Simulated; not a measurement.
# The 3-layer antimonene (AB) between two gates, part 2 of 3

Aim: screening and gap of the neutral 3-layer antimonene (AB) between oppositely charged gates.

Plane-wave DFT, PBE-D3(BJ), built-in PAW.

So far. Step 2 (Relaxing the slab): The lattice constant a goes from 4.120 to 4.146 Å.

## Step 3: Gated layer, displacement field 0, start network

The slab is cut off from its images along the normal. Two sheets of opposite charge stand for the gates, so the stack stays neutral in a displacement field; barriers ahead of the sheets keep electrons from leaking to them. The uncharged case sets the zero.

The cell differs from the one that the last finished run ended in (c 52.950 → 51.914 Å).

input.yaml reads:

```yaml
crystal:
  lattice:
    - [4.1464673556, 0.0, 0.0]
    - [-2.0732336778, 3.5909460659, 0.0]
    - [0.0, 0.0, 51.913822959]
  atoms:
    - { symbol: Sb, position: [0.6666666667, 0.3333333333, 0.394885193] }
    - { symbol: Sb, position: [0.3333333333, 0.6666666667, 0.4258109836] }
    - { symbol: Sb, position: [0.0, 0.0, 0.4708265934] }
    - { symbol: Sb, position: [0.6666666667, 0.3333333333, 0.501803475] }
    - { symbol: Sb, position: [0.6666666667, 0.3333333333, 0.5738582582] }
    - { symbol: Sb, position: [0.3333333333, 0.6666666667, 0.605114807] }
  periodic: [true, true, false]
  symmetry: { detect: true }
kpoints:
  mp_grid: { grid: [42, 42, 1] }
  band_path:
    path: [[0, 0, 0], [0.5, 0, 0], [0.33333333, 0.33333333, 0], [0, 0, 0]]
    npoints: 16
hamiltonian:
  xc: pbe
  dispersion: d3bj
scf:
  occupations: { method: fermi_dirac, width: 0.02585 }
  convergence: { dr2_threshold: 1.0e-10 }
output:
  forces: true
  eigenvalues: true
  dos: { projected: true, e_range: [-3, 3], de: 0.01 }
  write_potential: true
  write_density: true
  volumetric_format: npy
  elf: true
external_charges:
  - { charge: 0, barrier: 10, axis: 3, height: 34.914, sigma: 0.25 }
  - { charge: 0, barrier: 10, axis: 3, height: 17.0, sigma: 0.25 }
```

Started as:

```
dft run input.yaml --threads 4 --pin off --max-ram 16384MiB --backend cpu --events-out ev --progress --plain --runs-dir out
```

Numbers of over 12 decimals in the logs are rounded to 6 here.

The program printed:

```text
[...]
Crystal: 6 atoms, lattice volume = 772.983 Å³
Basis set: ecut = 420 eV, 14879 PW (Γ), exchange–correlation on 60×60×720 points (8 copies of the dense FFT grid, shifted against one another)
Bands: 54, of which v1, the nominal top of the filled ones, is band 45 counted from 1 (44 counted from 0)
Symmetry: 6 space group operations
[...]
k-points: 169 of 1764 (time reversal used)
[...]
SCF iter   1: F=—  HF=-38908.509010 eV  |F-HF|=—  |Δ(HF+E_count)|=         —  Δρ=8.11e-4  dr2=1.96e-2  ethr=1.77e-3  ⟨swp⟩=20.9  Hψ=71534  notcnv=0  defer=44
[...]
SCF iter  11: F=-38908.510025 eV  HF=-38908.510025 eV  |F-HF|=2.04e-10  |Δ(HF+E_count)|=   1.61e-9  Δρ=3.17e-8  dr2=2.14e-11  ethr=1.00e-12  ⟨swp⟩=23.5  Hψ=71976  notcnv=0
SCF 1 converged in 11 iterations: F = -38908.510025 eV  dr2 = 2.14e-11
[...]
NSCF: frozen V_eff on 49 k-points
[...]
SCF converged after 11 iterations
Free energy (F): -38908.510025 eV
[...]
Internal energy: -38908.507200 eV  (E = F + TS)
E sigma→0 (E₀):  -38908.508613 eV
Entropy (-TS):   -0.002825 eV (-0.471 meV/atom)
Fermi energy:    -3.803407 eV
[...]
--- Forces (eV/Å), atoms and charges each counted from 1 ---
  atom   1  Sb     0.00000000     0.00000000     0.02281450
  atom   2  Sb     0.00000000     0.00000000     0.00664980
  atom   3  Sb     0.00000000    -0.00000000    -0.00660457
  atom   4  Sb     0.00000000    -0.00000000    -0.00716635
  atom   5  Sb     0.00000000     0.00000000    -0.00006308
  atom   6  Sb     0.00000000    -0.00000000    -0.01607820
  external charge   1     0.00000000     0.00000000     0.02119711
  external charge   2     0.00000000     0.00000000    -0.02074940
  max |Σ_I F_I| component, the external charges' with the atoms': 1.81e-7 eV/Å
--- Band table (eV; the first three rows and the last of 169) ---
  k-point 0: bands = [... 41 lower, -4.8992, -4.8190, -4.8190, -3.9765, -3.4958, -2.9407, -2.7332, -2.7332, ... 5 higher]
  k-point 1: bands = [... 41 lower, -4.9054, -4.8744, -4.8310, -3.9213, -3.4111, -2.8912, -2.7854, -2.7198, ... 5 higher]
  k-point 2: bands = [... 41 lower, -4.9298, -4.9093, -4.8638, -3.8044, -3.2385, -2.9179, -2.7090, -2.6812, ... 5 higher]
  k-point 168: bands = [... 41 lower, -6.6807, -6.6470, -6.5027, -5.8117, -3.3722, -3.0001, -2.8049, -2.2899, ... 5 higher]
```

The job ended after 6.6 min (4 threads of Arm Neoverse V1, shared host; peak memory 4.4 GiB).

Reading the cycles: dr2 is the Hartree energy of the density residual (eV), the measure of convergence; HF is the Harris–Foulkes estimate of the energy, which meets the free energy F at convergence.

Numbers from this step:

* energy at zero smearing: -38908.5086 eV
* potential beyond the upper barrier and gate, less the barrier, from the Fermi level: 3.817 eV

Running mean over a fixed 2.7 Å (it still follows the layers) of the planar mean; beyond a gate it holds the 10 eV model barrier. Table of electron's electrostatic potential energy less the Fermi level by z:

```
z (Å)  electron's electrostatic potential energy less the Fermi level (eV)
    4                                                                 13.8
    6                                                                 13.8
    8                                                                 13.8
   10                                                                 13.8
   12                                                                 13.8
   14                                                                 13.8
   16                                                                 12.4
   18                                                                 4.88
   20                                                                -2.26
   22                                                                -4.53
   24                                                                -3.73
   26                                                                -4.09
   28                                                                0.928
   30                                                                -4.49
   32                                                                -1.92
   34                                                                 5.27
   36                                                                 12.7
   38                                                                 13.8
   40                                                                 13.8
   42                                                                 13.8
   44                                                                 13.8
   46                                                                 13.8
   48                                                                 13.8
```

The density of states has structure finer than the step of the table below, so its rows give means over 0.1 eV, whole bins alone (the curve runs from -3 to 1.86 eV). Peaks (eV: height): -2.59: 17.0, -2.11: 10.4, -2.01: 9.77, 0.95: 9.37, 1.21: 9.71, 1.32: 7.71, 1.65: 10.4.

Density of states against energy, zero at the Fermi level; means over each step:

```
energy (eV)  density of states (states/eV a cell)
       -2.9                                  5.26
       -2.8                                  5.31
       -2.7                                  3.98
       -2.6                                  8.54
       -2.5                                  5.41
       -2.4                                  5.05
       -2.3                                  4.64
       -2.2                                  5.96
       -2.1                                  7.41
       -2.0                                  6.02
       -1.9                                  4.34
       -1.8                                  3.67
       -1.7                                  3.35
       -1.6                                  3.93
       -1.5                                  4.38
       -1.4                                  3.50
       -1.3                                  3.16
       -1.2                                  3.08
       -1.1                                  4.36
       -1.0                                  1.91
       -0.9                                  1.13
       -0.8                                 0.893
       -0.7                                 0.678
       -0.6                                 0.554
       -0.5                                 0.476
       -0.4                                 0.409
       -0.3                                 0.363
       -0.2                                 0.326
       -0.1                                 0.453
        0.0                                  1.39
        0.1                                  1.48
        0.2                                  1.27
        0.3                                  1.55
        0.4                                  3.79
        0.5                                  5.66
        0.6                                  4.86
        0.7                                  3.95
        0.8                                  5.70
        0.9                                  5.29
        1.0                                  5.05
        1.1                                  5.05
        1.2                                  7.55
        1.3                                  6.20
        1.4                                  5.53
        1.5                                  5.57
        1.6                                  6.02
        1.7                                  6.02
        1.8                                  4.94
```

Projected DOS per atom over height of the atomic layer and energy from the Fermi level. Layers: Sb Sb Sb Sb Sb Sb from below.

Ten even steps from '0' (0.01 states/eV) to '9' (1.35 states/eV), each cell a mean:
```
643689
955934
956977
654666
764666
535556
535533
211101
211100
000000
000000
100100
101111
433455
433433
544544
433355
845699
856767
755667
655689
766756
```
Columns: height of the atomic layer (Å) from 20.5 to 31.4 (not evenly spaced); rows upwards: energy from the Fermi level (eV) from -2.98 to 1.82.

The electronic bands at the labelled points (eV, zero at the Fermi level):

```
  point  band 42  band 43  band 44  band 45  band 46  band 47  band 48  band 49
      Γ    -1.10    -1.02    -1.02    -0.17     0.31     0.86     1.07     1.07
halfway    -1.96    -1.77    -1.59    -0.94     0.29     0.58     1.60     1.64
      M    -2.54    -2.33    -2.32    -1.63     0.21     0.44     0.94     1.50
halfway    -3.10    -2.63    -2.11    -1.66     0.33     1.01     1.20     1.63
      K    -2.88    -2.84    -2.70    -2.01     0.43     0.80     1.00     1.51
halfway    -2.81    -2.04    -1.24    -0.84     0.47     1.33     1.50     1.73
      Γ    -1.10    -1.02    -1.02    -0.17     0.31     0.86     1.07     1.07
```

Electrostatic potential energy in the ca plane at fractional y = 0.333, with atoms of Sb within 0.2 Å of it. With pseudopotentials it is smooth inside the atoms' cores, unlike the true potential.

Ten even steps from '0' (-31 eV) to '9' (10 eV), each cell a mean:
```
34566667776666544567777654445666777777778999
00256777777664100246776520013667777777778999
00036777777652000036776300001567777777778999
00036777777651000025776300001467777777778999
00046777777652000036776300002567777777778999
01356777777664211256776531014667777777778999
44566667766666544567777654456666677777778999
66666566666566666677777766666656677777778999
76665556665556677777777777766555667777778999
76665566665556677777777777766555667777778999
66666666666666666677777766666666677777778999
```
Columns run along c (16.0 Å, from fractional 0.39 to 0.70 of the cell; values clipped at the 3rd and 97th percentile), rows up along a (4.1 Å). Atoms in or near the plane, at fractional coordinates: Sb at (0.39, 0.67), Sb at (0.50, 0.67), Sb at (0.57, 0.67).

ELF in the ca plane at fractional y = 0.333, with atoms of Sb within 0.2 Å of it. It is the smooth field of the valence electrons, not physical close to the nuclei.

Ten even steps from '0' (0.00) to '9' (0.67), each cell a mean:
```
66787532234678766896216986668876543100000000
34566421012565434688328964345653210000000000
00345310001454200378439740014542100000000000
00245310001444100268549730003442000000000000
01355310002454201478439841024542100000000000
44576421113576544688328975446754211000000000
66787542235678767886215887678876653210000000
56776664456677665542002455677777887521000000
24566665566666532110000012356667999741000000
34566665466666532110000112356667999641000000
67777654356677766652002566677777886421000000
```
Columns run along c (16.0 Å, from fractional 0.39 to 0.70 of the cell), rows up along a (4.1 Å). Atoms in or near the plane, at fractional coordinates: Sb at (0.39, 0.67), Sb at (0.50, 0.67), Sb at (0.57, 0.67).

Valence density in the ca plane at fractional y = 0.333, with atoms of Sb within 0.2 Å of it. It is the smooth field of the valence electrons, not physical close to the nuclei.

Ten steps, logarithmic in the rise over the least value, from '0' (0 e/Å³) to '9' (19 e/Å³), each cell a mean:
```
22211100000111222110000112221111000000000000
54321000000112354321001234532110000000000000
87421000000013688531001258863110000000000000
98521000000013799631001369974210000000000000
87421000000113587521001247863110000000000000
44211000000112344311001134432110000000000000
22111100001111222110000112221111000000000000
11111111111111111000000001111111100000000000
00111111111111100000000000011111100000000000
01111111111111100000000000011111100000000000
11111111111111111000000001111111100000000000
```
Columns run along c (16.0 Å, from fractional 0.39 to 0.70 of the cell), rows up along a (4.1 Å). Atoms in or near the plane, at fractional coordinates: Sb at (0.39, 0.67), Sb at (0.50, 0.67), Sb at (0.57, 0.67).

There is no gap.

## Step 4: Gated layer, displacement field 0.905 V/nm

input.yaml, as its differences from that of step 3:

```diff
@@ -28,3 +28,2 @@
   eigenvalues: true
-  dos: { projected: true, e_range: [-3, 3], de: 0.01 }
   write_potential: true
@@ -32,5 +31,6 @@
   volumetric_format: npy
-  elf: true
 external_charges:
   - { charge: 0, barrier: 10, axis: 3, height: 34.914, sigma: 0.25 }
+  - { charge: -0.007445, axis: 3, height: 36.414, sigma: 0.5 }
   - { charge: 0, barrier: 10, axis: 3, height: 17.0, sigma: 0.25 }
+  - { charge: 0.007445, axis: 3, height: 15.5, sigma: 0.5 }
```

The program printed:

```text
[...]
Crystal: 6 atoms, lattice volume = 772.983 Å³
Basis set: ecut = 420 eV, 14879 PW (Γ), exchange–correlation on 60×60×720 points (8 copies of the dense FFT grid, shifted against one another)
Bands: 54, of which v1, the nominal top of the filled ones, is band 45 counted from 1 (44 counted from 0)
Symmetry: 6 space group operations
[...]
k-points: 169 of 1764 (time reversal used)
[...]
SCF iter  12: F=-38908.507410 eV  HF=-38908.507410 eV  |F-HF|=2.40e-10  |Δ(HF+E_count)|=   2.76e-9  Δρ=5.77e-8  dr2=3.61e-11  ethr=1.00e-12  ⟨swp⟩=16.4  Hψ=72845  notcnv=0
SCF 1 converged in 12 iterations: F = -38908.507410 eV  dr2 = 3.61e-11
[...]
SCF converged after 12 iterations
Free energy (F): -38908.507410 eV
[...]
Internal energy: -38908.504598 eV  (E = F + TS)
E sigma→0 (E₀):  -38908.506004 eV
Entropy (-TS):   -0.002812 eV (-0.469 meV/atom)
Fermi energy:    -3.816456 eV
[...]
--- Forces (eV/Å), atoms and charges each counted from 1 ---
  atom   1  Sb     0.00000000     0.00000000     0.02582311
  atom   2  Sb     0.00000000     0.00000000     0.00462835
  atom   3  Sb     0.00000000    -0.00000000    -0.00899097
  atom   4  Sb    -0.00000000    -0.00000000    -0.00397793
  atom   5  Sb     0.00000000     0.00000000    -0.00049150
  atom   6  Sb     0.00000000    -0.00000000    -0.01509944
  external charge   1     0.00000000     0.00000000     0.02004745
  external charge   2     0.00000000     0.00000000    -0.00033733
  external charge   3     0.00000000     0.00000000    -0.02193736
  external charge   4     0.00000000     0.00000000     0.00033620
  max |Σ_I F_I| component, the external charges' with the atoms': 5.73e-7 eV/Å
--- Band table (eV; the first three rows and the last of 169) ---
  k-point 0: bands = [... 41 lower, -4.9125, -4.8032, -4.8032, -3.9861, -3.5057, -2.9299, -2.7517, -2.7517, ... 5 higher]
  k-point 1: bands = [... 41 lower, -4.9173, -4.8670, -4.8164, -3.9314, -3.4215, -2.8825, -2.8015, -2.7383, ... 5 higher]
  k-point 2: bands = [... 41 lower, -4.9368, -4.9112, -4.8542, -3.8160, -3.2506, -2.9296, -2.7029, -2.6998, ... 5 higher]
  k-point 168: bands = [... 41 lower, -6.6919, -6.6652, -6.4850, -5.8195, -3.3587, -3.0177, -2.8165, -2.3046, ... 5 higher]
```

Run time: 6.6 min. Hardware: 4 threads; peak memory 4.4 GiB.

This step gave:

```
energy at zero smearing                                                             : -38908.5060 eV
potential beyond the upper barrier and gate, less the barrier, from the Fermi level : 4.180 eV
```

Electronic bands along the path, in eV, zero at the Fermi level:

```
  point  band 42  band 43  band 44  band 45  band 46  band 47  band 48  band 49
      Γ    -1.10    -0.99    -0.99    -0.17     0.31     0.89     1.06     1.06
halfway    -1.92    -1.77    -1.58    -0.93     0.30     0.59     1.60     1.64
      M    -2.51    -2.32    -2.30    -1.64     0.20     0.45     0.96     1.49
halfway    -3.08    -2.61    -2.10    -1.67     0.33     1.04     1.20     1.64
      K    -2.88    -2.85    -2.67    -2.00     0.46     0.80     1.00     1.51
halfway    -2.78    -2.04    -1.22    -0.84     0.47     1.36     1.50     1.73
      Γ    -1.10    -0.99    -0.99    -0.17     0.31     0.89     1.06     1.06
```

There is no gap.

Of the bands kept, 2 cross the Fermi level on this path.

## Step 5: Gated layer, displacement field 1.81 V/nm

input.yaml, as its differences from that of step 4:

```diff
@@ -33,4 +33,4 @@
   - { charge: 0, barrier: 10, axis: 3, height: 34.914, sigma: 0.25 }
-  - { charge: -0.007445, axis: 3, height: 36.414, sigma: 0.5 }
+  - { charge: -0.01489, axis: 3, height: 36.414, sigma: 0.5 }
   - { charge: 0, barrier: 10, axis: 3, height: 17.0, sigma: 0.25 }
-  - { charge: 0.007445, axis: 3, height: 15.5, sigma: 0.5 }
+  - { charge: 0.01489, axis: 3, height: 15.5, sigma: 0.5 }
```

The program printed:

```text
[...]
Crystal: 6 atoms, lattice volume = 772.983 Å³
Basis set: ecut = 420 eV, 14879 PW (Γ), exchange–correlation on 60×60×720 points (8 copies of the dense FFT grid, shifted against one another)
Bands: 54, of which v1, the nominal top of the filled ones, is band 45 counted from 1 (44 counted from 0)
Symmetry: 6 space group operations
[...]
k-points: 169 of 1764 (time reversal used)
[...]
--- Band table (eV; the first three rows and the last of 169) ---
  k-point 0: bands = [... 41 lower, -4.9301, -4.7852, -4.7852, -3.9979, -3.5168, -2.9190, -2.7722, -2.7722, ... 5 higher]
  k-point 1: bands = [... 41 lower, -4.9344, -4.8547, -4.7990, -3.9434, -3.4333, -2.8765, -2.8167, -2.7588, ... 5 higher]
  k-point 2: bands = [... 41 lower, -4.9518, -4.9138, -4.8389, -3.8294, -3.2646, -2.9441, -2.7202, -2.6956, ... 5 higher]
  k-point 168: bands = [... 41 lower, -6.7079, -6.6851, -6.4650, -5.8279, -3.3479, -3.0371, -2.8280, -2.3213, ... 5 higher]
[key lines of the parts left out:]
SCF converged after 12 iterations
Free energy (F): -38908.499960 eV
Fermi energy:    -3.831779 eV
```

The job ended after 6.5 min (4 threads; peak memory 4.4 GiB).

Electronic bands along the path, in eV, zero at the Fermi level:

```
  point  band 42  band 43  band 44  band 45  band 46  band 47  band 48  band 49
      Γ    -1.10    -0.95    -0.95    -0.17     0.32     0.91     1.06     1.06
halfway    -1.89    -1.77    -1.57    -0.92     0.31     0.61     1.59     1.63
      M    -2.48    -2.33    -2.27    -1.64     0.20     0.46     0.98     1.49
halfway    -3.05    -2.58    -2.09    -1.67     0.32     1.07     1.20     1.64
      K    -2.88    -2.85    -2.63    -2.00     0.48     0.79     1.00     1.51
halfway    -2.74    -2.04    -1.20    -0.83     0.47     1.40     1.50     1.73
      Γ    -1.10    -0.95    -0.95    -0.17     0.32     0.91     1.06     1.06
```

There is no gap.

Of the bands kept, 2 cross the Fermi level on this path.

## Step 6: Gated layer, displacement field 2.71 V/nm

input.yaml, as its differences from that of step 5:

```diff
@@ -33,4 +33,4 @@
   - { charge: 0, barrier: 10, axis: 3, height: 34.914, sigma: 0.25 }
-  - { charge: -0.01489, axis: 3, height: 36.414, sigma: 0.5 }
+  - { charge: -0.022335, axis: 3, height: 36.414, sigma: 0.5 }
   - { charge: 0, barrier: 10, axis: 3, height: 17.0, sigma: 0.25 }
-  - { charge: 0.01489, axis: 3, height: 15.5, sigma: 0.5 }
+  - { charge: 0.022335, axis: 3, height: 15.5, sigma: 0.5 }
```

The program printed:

```text
[...]
Crystal: 6 atoms, lattice volume = 772.983 Å³
Basis set: ecut = 420 eV, 14879 PW (Γ), exchange–correlation on 60×60×720 points (8 copies of the dense FFT grid, shifted against one another)
Bands: 54, of which v1, the nominal top of the filled ones, is band 45 counted from 1 (44 counted from 0)
Symmetry: 6 space group operations
[...]
k-points: 169 of 1764 (time reversal used)
[...]
--- Band table (eV; the first three rows and the last of 169) ---
  k-point 0: bands = [... 41 lower, -4.9506, -4.7667, -4.7667, -4.0117, -3.5288, -2.9083, -2.7943, -2.7943, ... 5 higher]
  k-point 1: bands = [... 41 lower, -4.9546, -4.8397, -4.7808, -3.9574, -3.4462, -2.8777, -2.8266, -2.7809, ... 5 higher]
  k-point 2: bands = [... 41 lower, -4.9711, -4.9171, -4.8216, -3.8445, -3.2802, -2.9611, -2.7423, -2.6875, ... 5 higher]
  k-point 168: bands = [... 41 lower, -6.7181, -6.7067, -6.4439, -5.8368, -3.3402, -3.0582, -2.8390, -2.3401, ... 5 higher]
[key lines of the parts left out:]
SCF converged after 12 iterations
Free energy (F): -38908.487669 eV
Fermi energy:    -3.849189 eV
```

Run time: 6.9 min. Hardware: 4 threads; peak memory 4.4 GiB.

There is no gap.

[end of part 2 of 3]

[Logs are printed without paths, hosts, clocks, repeated set-up lines and the standing remarks that a program may print on its own settings, such as how far it seeks lower states.]

[Hosts, paths, dates, database ids (printed as entryN), source tags and the programs' standing remarks are cut or masked in the printed files.]

[Maps of the electrostatic potential energy from the program leave out the sawtooth potential of an applied field or a dipole correction, so their vacuum need not be flat; planar profiles and work functions include it.]
